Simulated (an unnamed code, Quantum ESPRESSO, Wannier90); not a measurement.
# straight Li chain, spacing 2.74 Å: Wannier functions and conductance, part 2 of 6

How many channels does the wire offer, and does a small Wannier basis get them right? The wire: straight Li chain, spacing 2.74 Å.

Quantum ESPRESSO 7.5 and Wannier90 3.1.0; plane-wave DFT, PBE, PseudoDojo norm-conserving pseudopotentials; cross-check by the unnamed code with PAW datasets.

So far. Step 2 (SCF with pw.x): The run needed 8 iterations to bring the estimated error under 1e-07 Ry.

## 6. Wannier functions and transport, with num_wann = 1

Level of this step: maximally localised Wannier functions and ballistic conductance; plane-wave DFT, PBE, PseudoDojo norm-conserving pseudopotentials (Wannier90).

File wan_try.win:

```
num_wann = 1
num_bands = 25
num_iter = 200
num_print_cycles = 20
conv_tol = 1e-8
conv_window = 5
guiding_centres = true
dis_num_iter = 1500
dis_conv_tol = 1e-8
dis_win_min = -13.8007
dis_win_max = 6.1993
dis_froz_max = -1.3007
search_shells = 120
fermi_energy = -2.8007

transport = true
transport_mode = bulk
one_dim_axis = z
dist_cutoff = 19.1
dist_cutoff_mode = one_dim
tran_win_min = -4.0
tran_win_max = 2.0
tran_energy_step = 0.02

bands_plot = true
bands_num_points = 96
begin kpoint_path
G 0.0 0.0 0.0 Z 0.0 0.0 0.5
end kpoint_path

begin projections
Li:s
end projections

begin unit_cell_cart
ang
  8.0000000000 0.0000000000 0.0000000000
  0.0000000000 8.0000000000 0.0000000000
  0.0000000000 0.0000000000 2.7435000000
end unit_cell_cart

begin atoms_frac
  Li 0.0000000000 0.0000000000 0.0000000000
end atoms_frac

mp_grid = 1 1 14
begin kpoints
  0.0 0.0 0.0000000000
  0.0 0.0 0.0714285714
  0.0 0.0 0.1428571429
  0.0 0.0 0.2142857143
  0.0 0.0 0.2857142857
  0.0 0.0 0.3571428571
  0.0 0.0 0.4285714286
  0.0 0.0 0.5000000000
  0.0 0.0 0.5714285714
  0.0 0.0 0.6428571429
  0.0 0.0 0.7142857143
  0.0 0.0 0.7857142857
  0.0 0.0 0.8571428571
  0.0 0.0 0.9285714286
end kpoints
```

On the command line:

```sh
$ OMP_NUM_THREADS=1 wannier90.x wan_try > wan_try.run.log
```

The program printed:

```text
+---------------------------------------------------+
             |                                                   |
             |                   WANNIER90                       |
             |                                                   |
             +---------------------------------------------------+
             |                                                   |
             |        Welcome to the Maximally-Localized         |
             |        Generalized Wannier Functions code         |
[...]
|  Wannier90 Developer Group:                       |
             |    Giovanni Pizzi    (EPFL)                       |
             |    Valerio Vitale    (Cambridge)                  |
             |    David Vanderbilt  (Rutgers University)         |
             |    Nicola Marzari    (EPFL)                       |
             |    Ivo Souza         (Universidad del Pais Vasco) |
             |    Arash A. Mostofi  (Imperial College London)    |
             |    Jonathan R. Yates (University of Oxford)       |
[...]
|  For the full list of Wannier90 3.x authors,      |
             |  please check the code documentation and the      |
             |  README on the GitHub page of the code            |
[...]
|  Please cite                                      |
[...]
|  [ref] "Wannier90 as a community code:            |
             |        new features and applications",            |
             |        G. Pizzi et al., J. Phys. Cond. Matt. 32,  |
             |        165902 (2020).                             |
[...]
|  in any publications arising from the use of      |
             |  this code. For the method please cite            |
[...]
|  [ref] "Maximally Localized Generalised Wannier   |
             |         Functions for Composite Energy Bands"     |
             |         N. Marzari and D. Vanderbilt              |
             |         Phys. Rev. B 56 12847 (1997)              |
[...]
|  [ref] "Maximally Localized Wannier Functions     |
             |         for Entangled Energy Bands"               |
             |         I. Souza, N. Marzari and D. Vanderbilt    |
             |         Phys. Rev. B 65 035109 (2001)             |
[...]
| Copyright (c) 1996-2020                           |
             |        The Wannier90 Developer Group and          |
             |        individual contributors                    |
[...]
|      Release: 3.1.0        5th March    2020      |
[...]
| This program is free software; you can            |
[...]
|                        -----   --------------------                        |
 |                          1               2                                 |
 |                          5               4                                 |
[...]
| Completeness relation is fully satisfied [Eq. (B1), PRB 56, 12847 (1997)]  |
[...]
|                  b_k Vectors (Ang^-1) and Weights (Ang^2)                  |
 |                  ----------------------------------------                  |
 |            No.         b_k(x)      b_k(y)      b_k(z)        w_b           |
 |            ---        --------------------------------     --------        |
 |             1         0.000000    0.000000    0.163586    18.684276        |
 |             2         0.000000    0.000000   -0.163586    18.684276        |
 |             3         0.785398    0.000000    0.000000     0.810569        |
 |             4         0.000000    0.785398    0.000000     0.810569        |
 |             5         0.000000   -0.785398    0.000000     0.810569        |
 |             6        -0.785398    0.000000    0.000000     0.810569        |
[...]
|                           b_k Directions (Ang^-1)                          |
 |                           -----------------------                          |
 |            No.           x           y           z                         |
 |            ---        --------------------------------                     |
 |             1         0.000000    0.000000    0.163586                     |
 |             2         0.785398    0.000000    0.000000                     |
 |             3         0.000000    0.785398    0.000000                     |
[...]
 *============================================================================*

 Starting a new Wannier90 calculation ...

 Reading overlaps from wan_try.mmn

 Reading projections from wan_try.amn

 *------------------------------- DISENTANGLE --------------------------------*
 +----------------------------------------------------------------------------+
 |                              Energy  Windows                               |
 |                              ---------------                               |
 |                   Outer:  -13.80070  to    6.19930  (eV)                   |
 |                   Inner:  -13.80070  to   -1.30070  (eV)                   |
 +----------------------------------------------------------------------------+
 ERROR AT K-POINT    1 THERE ARE  3 BANDS INSIDE THE INNER WINDOW AND ONLY 1 TARGET BANDS
BANDS: (eV)  -3.68380   -1.31819   -1.31819    0.25441    0.91884    2.53313    2.75662    2.75662    3.37159    5.94582
   5.94582
 Exiting.......
 dis_windows: More states in the frozen window than target WFs
[the rest left out]
[key lines of the parts left out:]
|  Fermi energy (eV)                         :            -2.801             |
```

The program refused the input before any cycle.

The fault put into the input: more states in the frozen window than Wannier functions (num_wann = 1).

The frozen window can't hold more states than there are functions: narrow it or add projections.

[end of part 2 of 6]

[Logs are printed without paths, hosts, clocks, repeated set-up lines and the standing remarks that a program may print on its own settings, such as how far it seeks lower states.]

[Hosts, paths, dates, database ids (printed as entryN), source tags and the programs' standing remarks are cut or masked in the printed files.]

[Maps of the electrostatic potential energy from the unnamed code leave out the sawtooth potential of an applied field or a dipole correction, so their vacuum need not be flat; planar profiles and work functions include it.]
